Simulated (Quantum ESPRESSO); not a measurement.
# Band extrema and thermoelectric coefficients of Si (3C polytype, cell built by hand), part 3 of 6

Aim: where do the bands of Si (3C polytype, cell built by hand) have their extrema, how heavy are electrons and holes, and what Seebeck coefficient follows?

Quantum ESPRESSO 7.5; DFT PBEsol, scalar-relativistic, plane waves, GBRV ultrasoft pseudopotentials.

So far, gap on the ground-state mesh (eV): step 2 (a first look on a coarse mesh) 0.594; step 3 (relaxation) 0.476. The relaxed cell has a = 5.432 Å (conventional setting).

**4. Ground state**

The self-consistent density of the unstrained cell, on which its band runs build.

scf.in

```
&control
   calculation = 'scf'
   prefix = 'x'
   outdir = './tmp'
   pseudo_dir = './pseudo'
   tprnfor = .true.
   tstress = .true.
/
&system
   ibrav = 0
   nat = 2
   ntyp = 1
   ecutwfc = 40.0
   ecutrho = 240.0
   occupations = 'fixed'
   nbnd = 6
/
&electrons
   conv_thr = 1.0d-12
   mixing_beta = 0.7
   electron_maxstep = 100
/
ATOMIC_SPECIES
 Si     28.0850  Si.upf
CELL_PARAMETERS angstrom
     0.000000000    2.716060256    2.716060256
     2.716060256    0.000000000    2.716060256
     2.716060256    2.716060256    0.000000000
ATOMIC_POSITIONS crystal
 Si     0.750000000   0.750000000   0.750000000
 Si     0.500000000   0.500000000   0.500000000
K_POINTS automatic
 10 10 10 0 0 0
```

Run with:

```sh
$ OMP_NUM_THREADS=1 mpirun -n 4 pw.x -nk 4 -in scf.in > scf.out
```

What it wrote:

```text
[banner, memory and clock lines left out]
Program PWSCF v.7.5

     Message from routine setup:
     using ibrav=0 with symmetry is DISCOURAGED, use correct ibrav instead

     G-vector sticks info

     bravais-lattice index     =            0
     lattice parameter (alat)  =       7.2586  a.u.
     unit-cell volume          =     270.4237 (a.u.)^3
     number of atoms/cell      =            2
     number of atomic types    =            1
     number of electrons       =         8.00
     number of Kohn-Sham states=            6
     kinetic-energy cutoff     =      40.0000  Ry
     charge density cutoff     =     240.0000  Ry
     scf convergence threshold =      1.0E-12
     mixing beta               =       0.7000
     number of iterations used =            8  plain     mixing
     Exchange-correlation= SLA  PW   PSX  PSC
                           (   1   4  10   8   0   0   0)

     celldm(1)=   7.258607  celldm(2)=   0.000000  celldm(3)=   0.000000
     celldm(4)=   0.000000  celldm(5)=   0.000000  celldm(6)=   0.000000

     crystal axes: (cart. coord. in units of alat)
               a(1) = (   0.000000   0.707107   0.707107 )
               a(2) = (   0.707107   0.000000   0.707107 )
               a(3) = (   0.707107   0.707107   0.000000 )

     reciprocal axes: (cart. coord. in units 2 pi/alat)
               b(1) = ( -0.707107  0.707107  0.707107 )
               b(2) = (  0.707107 -0.707107  0.707107 )
               b(3) = (  0.707107  0.707107 -0.707107 )

     PseudoPot. # 1 for Si read from file:
     ./pseudo/Si.upf
     Pseudo is Ultrasoft + core correction, Zval =  4.0
     Using radial grid of  899 points,  6 beta functions with:
                l(1) =   0
                l(2) =   0
                l(3) =   1
                l(4) =   1
                l(5) =   2
                l(6) =   2
     Q(r) pseudized with  8 coefficients,  rinner =    0.900   0.900   0.900
                                                       0.900   0.900

     atomic species   valence    mass     pseudopotential
     Si                4.00    28.08500     Si( 1.00)

     48 Sym. Ops., with inversion, found (24 have fractional translation)

   Cartesian axes

     site n.     atom                  positions (alat units)
         1        Si     tau(   1) = (   1.0606602   1.0606602   1.0606602  )
         2        Si     tau(   2) = (   0.7071068   0.7071068   0.7071068  )

     number of k points=    47
                       cart. coord. in units 2pi/alat
        k(    1) = (   0.0000000   0.0000000   0.0000000), wk =   0.0020000
        k(    2) = (   0.0707107   0.0707107  -0.0707107), wk =   0.0160000
        k(    3) = (   0.1414214   0.1414214  -0.1414214), wk =   0.0160000
        k(    4) = (   0.2121320   0.2121320  -0.2121320), wk =   0.0160000
        k(    5) = (   0.2828427   0.2828427  -0.2828427), wk =   0.0160000
        k(    6) = (  -0.3535534  -0.3535534   0.3535534), wk =   0.0080000
        k(    7) = (   0.1414214  -0.0000000   0.0000000), wk =   0.0120000
        k(    8) = (   0.2121320   0.0707107  -0.0707107), wk =   0.0480000
        k(    9) = (   0.2828427   0.1414214  -0.1414214), wk =   0.0480000
        k(   10) = (   0.3535534   0.2121320  -0.2121320), wk =   0.0480000
        k(   11) = (  -0.2828427  -0.4242641   0.4242641), wk =   0.0480000
        k(   12) = (  -0.2121320  -0.3535534   0.3535534), wk =   0.0480000
        k(   13) = (  -0.1414214  -0.2828427   0.2828427), wk =   0.0480000
        k(   14) = (  -0.0707107  -0.2121320   0.2121320), wk =   0.0480000
        k(   15) = (   0.0000000  -0.1414214   0.1414214), wk =   0.0240000
        k(   16) = (   0.2828427  -0.0000000   0.0000000), wk =   0.0120000
[...]
k(   40) = (   0.0000000  -0.2828427   0.4242641), wk =   0.0480000
        k(   41) = (  -0.1414214  -0.5656854   0.7071068), wk =   0.0480000
        k(   42) = (  -0.0707107  -0.4949747   0.6363961), wk =   0.0960000
        k(   43) = (  -0.0000000  -0.4242641   0.5656854), wk =   0.0480000
        k(   44) = (  -0.7071068   0.1414214   0.0000000), wk =   0.0240000
        k(   45) = (  -0.1414214  -0.4242641   0.7071068), wk =   0.0480000
        k(   46) = (  -0.0707107  -0.3535534   0.6363961), wk =   0.0480000
        k(   47) = (  -0.7071068   0.2828427   0.0000000), wk =   0.0240000

     Dense  grid:    16889 G-vectors     FFT dimensions: (  36,  36,  36)

     Smooth grid:     9305 G-vectors     FFT dimensions: (  32,  32,  32)

     Initial potential from superposition of free atoms

     starting charge       7.9987, renormalised to       8.0000
     Starting wfcs are    8 randomized atomic wfcs

     per-process dynamical memory:    16.4 Mb

     Self-consistent Calculation

     iteration #  1     ecut=    40.00 Ry     beta= 0.70
     Davidson diagonalization with overlap
     ethr =  1.00E-02,  avg # of iterations =  3.1

     Threshold (ethr) on eigenvalues was too large:
     Diagonalizing with lowered threshold

     Davidson diagonalization with overlap
     ethr =  6.38E-04,  avg # of iterations =  1.5

     total energy              =     -19.11703840 Ry
     estimated scf accuracy    <       0.05427246 Ry

     iteration #  2     ecut=    40.00 Ry     beta= 0.70
     Davidson diagonalization with overlap
     ethr =  6.78E-04,  avg # of iterations =  1.1

     total energy              =     -19.11963813 Ry
     estimated scf accuracy    <       0.00186339 Ry

     iteration #  3     ecut=    40.00 Ry     beta= 0.70
     Davidson diagonalization with overlap
     ethr =  2.33E-05,  avg # of iterations =  4.0

     total energy              =     -19.11990874 Ry
     estimated scf accuracy    <       0.00003494 Ry

     iteration #  4     ecut=    40.00 Ry     beta= 0.70
     Davidson diagonalization with overlap
     ethr =  4.37E-07,  avg # of iterations =  5.0

     total energy              =     -19.11994691 Ry
     estimated scf accuracy    <       0.00000031 Ry

     iteration #  5     ecut=    40.00 Ry     beta= 0.70
     Davidson diagonalization with overlap
     ethr =  3.83E-09,  avg # of iterations =  3.8

     total energy              =     -19.11994742 Ry
     estimated scf accuracy    <       0.00000002 Ry

     iteration #  6     ecut=    40.00 Ry     beta= 0.70
     Davidson diagonalization with overlap
     ethr =  3.09E-10,  avg # of iterations =  2.1

     total energy              =     -19.11994742 Ry
     estimated scf accuracy    <          2.1E-10 Ry

     iteration #  7     ecut=    40.00 Ry     beta= 0.70
     Davidson diagonalization with overlap
     ethr =  2.60E-12,  avg # of iterations =  4.3

     total energy              =     -19.11994742 Ry
     estimated scf accuracy    <          1.3E-11 Ry

     iteration #  8     ecut=    40.00 Ry     beta= 0.70
     Davidson diagonalization with overlap
     ethr =  1.67E-13,  avg # of iterations =  2.9

     End of self-consistent calculation

          k = 0.0000 0.0000 0.0000 (  1139 PWs)   bands (ev):

    -5.8430   6.1395   6.1395   6.1395   8.6600   8.6600

          k = 0.0707 0.0707-0.0707 (  1179 PWs)   bands (ev):

    -5.7117   4.9824   5.9385   5.9385   8.6588   8.9547

          k = 0.1414 0.1414-0.1414 (  1167 PWs)   bands (ev):

    -5.3241   3.1105   5.5551   5.5551   8.2921   9.4626

          k = 0.2121 0.2121-0.2121 (  1161 PWs)   bands (ev):

    -4.7063   1.3176   5.2195   5.2195   7.9252   9.6249

          k = 0.2828 0.2828-0.2828 (  1161 PWs)   bands (ev):

    -3.9544  -0.1657   5.0072   5.0072   7.6841   9.4997

          k =-0.3536-0.3536 0.3536 (  1170 PWs)   bands (ev):

    -3.4972  -0.8701   4.9358   4.9358   7.6016   9.4214

          k = 0.1414-0.0000 0.0000 (  1171 PWs)   bands (ev):

    -5.6677   5.1959   5.5546   5.5546   8.2645   9.4579

          k = 0.2121 0.0707-0.0707 (  1164 PWs)   bands (ev):

    -5.3644   3.6742   5.1166   5.2884   8.3197   9.5053

          k = 0.2828 0.1414-0.1414 (  1159 PWs)   bands (ev):

    -4.8189   1.9057   4.7970   4.8505   8.4490   9.4809

          k = 0.3536 0.2121-0.2121 (  1150 PWs)   bands (ev):

    -4.0911   0.3251   4.4362   4.6506   8.3044   9.4257

          k =-0.2828-0.4243 0.4243 (  1158 PWs)   bands (ev):

    -3.4437  -0.7203   4.1438   4.6855   8.2195   9.3861

          k =-0.2121-0.3536 0.3536 (  1157 PWs)   bands (ev):

    -3.6132  -0.4690   4.0135   4.8877   8.2843   9.5162

          k =-0.1414-0.2828 0.2828 (  1154 PWs)   bands (ev):

    -4.3482   0.8215   4.0719   5.2251   8.4929   9.7045

          k =-0.0707-0.2121 0.2121 (  1156 PWs)   bands (ev):

    -5.0271   2.4787   4.3466   5.6342   8.8080   9.4677

          k = 0.0000-0.1414 0.1414 (  1165 PWs)   bands (ev):

    -5.4946   4.0972   4.9597   5.9634   9.0190   9.0765

          k = 0.2828-0.0000 0.0000 (  1170 PWs)   bands (ev):

    -5.1458   3.5107   4.6367   4.6367   7.5197   9.9397

          k = 0.3536 0.0707-0.0707 (  1154 PWs)   bands (ev):

[...]
k = 0.4243 0.1414-0.1414 (  1156 PWs)   bands (ev):

[...]
k =-0.2121-0.4950 0.4950 (  1158 PWs)   bands (ev):

[...]
k =-0.1414-0.4243 0.4243 (  1163 PWs)   bands (ev):

[...]
k =-0.0707-0.3536 0.3536 (  1150 PWs)   bands (ev):

[...]
k = 0.0000-0.2828 0.2828 (  1159 PWs)   bands (ev):

[...]
k = 0.4243 0.0000-0.0000 (  1166 PWs)   bands (ev):

[...]
k = 0.4950 0.0707-0.0707 (  1149 PWs)   bands (ev):

[...]
k =-0.1414-0.5657 0.5657 (  1146 PWs)   bands (ev):

[...]
k =-0.0707-0.4950 0.4950 (  1150 PWs)   bands (ev):

[...]
k =-0.0000-0.4243 0.4243 (  1145 PWs)   bands (ev):

[...]
k = 0.5657-0.0000 0.0000 (  1154 PWs)   bands (ev):

[...]
k =-0.0707-0.6364 0.6364 (  1148 PWs)   bands (ev):

[...]
k = 0.0000-0.5657 0.5657 (  1152 PWs)   bands (ev):

[...]
k =-0.7071 0.0000 0.0000 (  1162 PWs)   bands (ev):

[...]
k = 0.2828 0.1414 0.0000 (  1154 PWs)   bands (ev):

[...]
k = 0.3536 0.2121-0.0707 (  1152 PWs)   bands (ev):

[...]
k =-0.2828-0.4243 0.5657 (  1156 PWs)   bands (ev):

[...]
k =-0.2121-0.3536 0.4950 (  1156 PWs)   bands (ev):

[...]
k = 0.4243 0.1414-0.0000 (  1152 PWs)   bands (ev):

[...]
k =-0.2121-0.4950 0.6364 (  1158 PWs)   bands (ev):

[...]
k =-0.1414-0.4243 0.5657 (  1158 PWs)   bands (ev):

[...]
k =-0.0707-0.3536 0.4950 (  1156 PWs)   bands (ev):

[...]
k = 0.0000-0.2828 0.4243 (  1149 PWs)   bands (ev):

[...]
k =-0.1414-0.5657 0.7071 (  1162 PWs)   bands (ev):

[...]
k =-0.0707-0.4950 0.6364 (  1153 PWs)   bands (ev):

[...]
k =-0.0000-0.4243 0.5657 (  1153 PWs)   bands (ev):

    -2.2636  -0.8814   1.7478   3.3970   8.2146  11.1670

          k =-0.7071 0.1414 0.0000 (  1156 PWs)   bands (ev):

    -1.6330  -1.6330   2.8437   2.8437   7.6068   7.6068

          k =-0.1414-0.4243 0.7071 (  1151 PWs)   bands (ev):

    -2.6795  -0.4282   2.1111   3.1101   9.4598   9.8170

          k =-0.0707-0.3536 0.6364 (  1162 PWs)   bands (ev):

    -2.1644  -0.9393   1.9509   2.8552   9.7225  10.0599

          k =-0.7071 0.2828 0.0000 (  1160 PWs)   bands (ev):

    -1.5362  -1.5362   2.3170   2.3170   9.4880   9.4880

     highest occupied, lowest unoccupied level (ev):     6.1395    6.6156

!    total energy              =     -19.11994742 Ry
     estimated scf accuracy    <          5.4E-13 Ry

     The total energy is the sum of the following terms:
     one-electron contribution =       5.10353847 Ry
     hartree contribution      =       1.09525762 Ry
     xc contribution           =      -8.52635750 Ry
     ewald contribution        =     -16.79238601 Ry

     convergence has been achieved in   8 iterations

     Forces acting on atoms (cartesian axes, Ry/au):

     atom    1 type  1   force =    -0.00000000    0.00000000    0.00000000
     atom    2 type  1   force =     0.00000000   -0.00000000   -0.00000000

     Total force =     0.000000     Total SCF correction =     0.000000

     Computing stress (Cartesian axis) and pressure

          total   stress  (Ry/bohr**3)                   (kbar)     P=        0.00
   0.00000001  -0.00000000  -0.00000000            0.00       -0.00       -0.00
  -0.00000000   0.00000001  -0.00000000           -0.00        0.00       -0.00
   0.00000000  -0.00000000   0.00000001            0.00       -0.00        0.00

     XML data file, charge density, pseudopotentials, collected wavefunctions
```

It took 3.9 s on 4 MPI ranks of Intel Xeon at 2.70GHz, shared host; peak memory 0.08 GiB.

At this level the gap is 0.48 eV on the k-mesh of the self-consistent run, which can miss the band edges.

**5. Band mesh and path**

A mesh of 18×18×18 points at fixed density shows where the extrema lie and feeds the interpolation.

nscf.in

```
&control
  verbosity = 'high'
   calculation = 'nscf'
   prefix = 'x'
   outdir = './tmp'
   pseudo_dir = './pseudo'
/
&system
  nbnd = 12
   ibrav = 0
   nat = 2
   ntyp = 1
   ecutwfc = 40.0
   ecutrho = 240.0
   occupations = 'fixed'
/
&electrons
  diago_full_acc = .true.
  diago_thr_init = 1.0d-9
   conv_thr = 1.0d-12
   mixing_beta = 0.7
   electron_maxstep = 100
/
ATOMIC_SPECIES
 Si     28.0850  Si.upf
CELL_PARAMETERS angstrom
     0.000000000    2.716060256    2.716060256
     2.716060256    0.000000000    2.716060256
     2.716060256    2.716060256    0.000000000
ATOMIC_POSITIONS crystal
 Si     0.750000000   0.750000000   0.750000000
 Si     0.500000000   0.500000000   0.500000000
K_POINTS automatic
 18 18 18 0 0 0
```

Run with:

```sh
$ OMP_NUM_THREADS=1 mpirun -n 4 pw.x -nk 4 -in nscf.in > nscf.out
```

What it wrote:

```text
[banner, memory and clock lines left out]
Program PWSCF v.7.5

     Atomic positions and unit cell read from directory:
     ./tmp/x.save/

     Message from routine setup:
     using ibrav=0 with symmetry is DISCOURAGED, use correct ibrav instead

     G-vector sticks info

     bravais-lattice index     =            0
     lattice parameter (alat)  =       7.2586  a.u.
     unit-cell volume          =     270.4237 (a.u.)^3
     number of atoms/cell      =            2
     number of atomic types    =            1
     number of electrons       =         8.00
     number of Kohn-Sham states=           12
     kinetic-energy cutoff     =      40.0000  Ry
     charge density cutoff     =     240.0000  Ry
     Exchange-correlation= SLA  PW   PSX  PSC
                           (   1   4  10   8   0   0   0)

     celldm(1)=   7.258607  celldm(2)=   0.000000  celldm(3)=   0.000000
     celldm(4)=   0.000000  celldm(5)=   0.000000  celldm(6)=   0.000000

     crystal axes: (cart. coord. in units of alat)
               a(1) = (   0.000000   0.707107   0.707107 )
               a(2) = (   0.707107   0.000000   0.707107 )
               a(3) = (   0.707107   0.707107   0.000000 )

     reciprocal axes: (cart. coord. in units 2 pi/alat)
               b(1) = ( -0.707107  0.707107  0.707107 )
               b(2) = (  0.707107 -0.707107  0.707107 )
               b(3) = (  0.707107  0.707107 -0.707107 )

     PseudoPot. # 1 for Si read from file:
     ./pseudo/Si.upf
     Pseudo is Ultrasoft + core correction, Zval =  4.0
     Using radial grid of  899 points,  6 beta functions with:
                l(1) =   0
                l(2) =   0
                l(3) =   1
                l(4) =   1
                l(5) =   2
                l(6) =   2
     Q(r) pseudized with  8 coefficients,  rinner =    0.900   0.900   0.900
                                                       0.900   0.900

     atomic species   valence    mass     pseudopotential
     Si                4.00    28.08500     Si( 1.00)

     48 Sym. Ops., with inversion, found (24 have fractional translation)

   Cartesian axes

     site n.     atom                  positions (alat units)
         1        Si     tau(   1) = (   1.0606602   1.0606602   1.0606602  )
         2        Si     tau(   2) = (   0.7071068   0.7071068   0.7071068  )

   Crystallographic axes

     site n.     atom                  positions (cryst. coord.)
         1        Si     tau(   1) = (  0.7500000  0.7500000  0.7500000  )
         2        Si     tau(   2) = (  0.5000000  0.5000000  0.5000000  )

     number of k points=   195
                       cart. coord. in units 2pi/alat
        k(    1) = (   0.0000000   0.0000000   0.0000000), wk =   0.0003429
        k(    2) = (   0.0392837   0.0392837  -0.0392837), wk =   0.0027435
        k(    3) = (   0.0785674   0.0785674  -0.0785674), wk =   0.0027435
        k(    4) = (   0.1178511   0.1178511  -0.1178511), wk =   0.0027435
        k(    5) = (   0.1571348   0.1571348  -0.1571348), wk =   0.0027435
        k(    6) = (   0.1964186   0.1964186  -0.1964186), wk =   0.0027435
        [...]

                       cryst. coord.
        k(    1) = (   0.0000000   0.0000000   0.0000000), wk =   0.0003429
        k(    2) = (  -0.0000000  -0.0000000   0.0555556), wk =   0.0027435
        k(    3) = (  -0.0000000  -0.0000000   0.1111111), wk =   0.0027435
        k(    4) = (   0.0000000   0.0000000   0.1666667), wk =   0.0027435
        k(    5) = (  -0.0000000  -0.0000000   0.2222222), wk =   0.0027435
        k(    6) = (  -0.0000000  -0.0000000   0.2777778), wk =   0.0027435
        [...]

     Dense  grid:    16889 G-vectors     FFT dimensions: (  36,  36,  36)

     Smooth grid:     9305 G-vectors     FFT dimensions: (  32,  32,  32)

     Dynamical RAM for                 wfc:       0.21 MB

     Dynamical RAM for     wfc (w. buffer):       0.21 MB

     Dynamical RAM for           str. fact:       0.26 MB

     Dynamical RAM for           local pot:       0.00 MB

     Dynamical RAM for          nlocal pot:       0.63 MB

     Dynamical RAM for                qrad:       1.24 MB

     Dynamical RAM for          rho,v,vnew:       1.84 MB

     Dynamical RAM for           G-vectors:       1.04 MB

     Dynamical RAM for          h,s,v(r/c):       0.03 MB

     Dynamical RAM for          <psi|beta>:       0.01 MB

     Dynamical RAM for                 psi:       0.42 MB

     Dynamical RAM for                hpsi:       0.42 MB

     Dynamical RAM for                spsi:       0.42 MB

     Dynamical RAM for      wfcinit/wfcrot:       0.43 MB

     Dynamical RAM for           addusdens:      12.30 MB

     The potential is recalculated from file :
     ./tmp/x.save/charge-density

     Starting wfcs are    8 randomized atomic wfcs +    4 random wfcs

     Band Structure Calculation
     Davidson diagonalization with overlap

     Computing kpt #:     1  of    49 on this pool

     Computing kpt #:     2  of    49 on this pool

     Computing kpt #:     3  of    49 on this pool

     Computing kpt #:     4  of    49 on this pool

     Computing kpt #:     5  of    49 on this pool

     Computing kpt #:     6  of    49 on this pool

     Computing kpt #:     7  of    49 on this pool

     Computing kpt #:     8  of    49 on this pool

     Computing kpt #:     9  of    49 on this pool

     Computing kpt #:    10  of    49 on this pool

     Computing kpt #:    11  of    49 on this pool

     Computing kpt #:    12  of    49 on this pool

     Computing kpt #:    13  of    49 on this pool

     Computing kpt #:    14  of    49 on this pool

     Computing kpt #:    15  of    49 on this pool

     Computing kpt #:    16  of    49 on this pool

[...]
Computing kpt #:    42  of    49 on this pool

     Computing kpt #:    43  of    49 on this pool

     Computing kpt #:    44  of    49 on this pool

     Computing kpt #:    45  of    49 on this pool

     Computing kpt #:    46  of    49 on this pool

     Computing kpt #:    47  of    49 on this pool

     Computing kpt #:    48  of    49 on this pool

     Computing kpt #:    49  of    49 on this pool

     ethr =  1.00E-09,  avg # of iterations = 35.1

     End of band structure calculation

          k = 0.0000 0.0000 0.0000 (  1139 PWs)   bands (ev):

    -5.8430   6.1395   6.1395   6.1395   8.6600   8.6600   8.6600   9.4387
    13.8404  13.8404  13.8493  17.2412

          k = 0.0393 0.0393-0.0393 (  1179 PWs)   bands (ev):

    -5.8024   5.7020   6.0708   6.0708   8.7191   8.7602   8.7602   9.7417
    13.6994  13.6994  14.0312  17.0734

          k = 0.0786 0.0786-0.0786 (  1185 PWs)   bands (ev):

    -5.6811   4.7823   5.8989   5.8989   8.6275   9.0126   9.0126  10.5530
    13.4072  13.4072  14.5126  16.7297

          k = 0.1179 0.1179-0.1179 (  1173 PWs)   bands (ev):

    -5.4808   3.7407   5.6847   5.6847   8.4263   9.3107   9.3107  11.5269
    13.1769  13.1769  15.0090  16.6150

     [... levels at further points cut ...]
          k =-0.7071 0.3143-0.0000 (  1156 PWs)   bands (ev):

    -1.5242  -1.5242   2.2625   2.2625   9.9469   9.9469  11.4832  11.4832
    16.6653  16.6653  19.1014  19.1014

     highest occupied, lowest unoccupied level (ev):     6.1395    6.6155

     XML data file, pseudopotentials, collected wavefunctions
```

It took 9.3 s on 4 MPI ranks; peak memory 0.08 GiB; 36 s of CPU time.

Numbers from this step:

```yaml
gap_on_the_band_mesh: 0.4761 eV
```

(Continued in part 4 of 6.)

[Launcher and loader lines and one remark on files are left out of these logs.]

[Logs are printed without paths, hosts, clocks, repeated set-up lines and the standing remarks that a program may print on its own settings, such as how far it seeks lower states.]

[Hosts, paths, dates, database ids (printed as entryN), source tags and the programs' standing remarks are cut or masked in the printed files.]
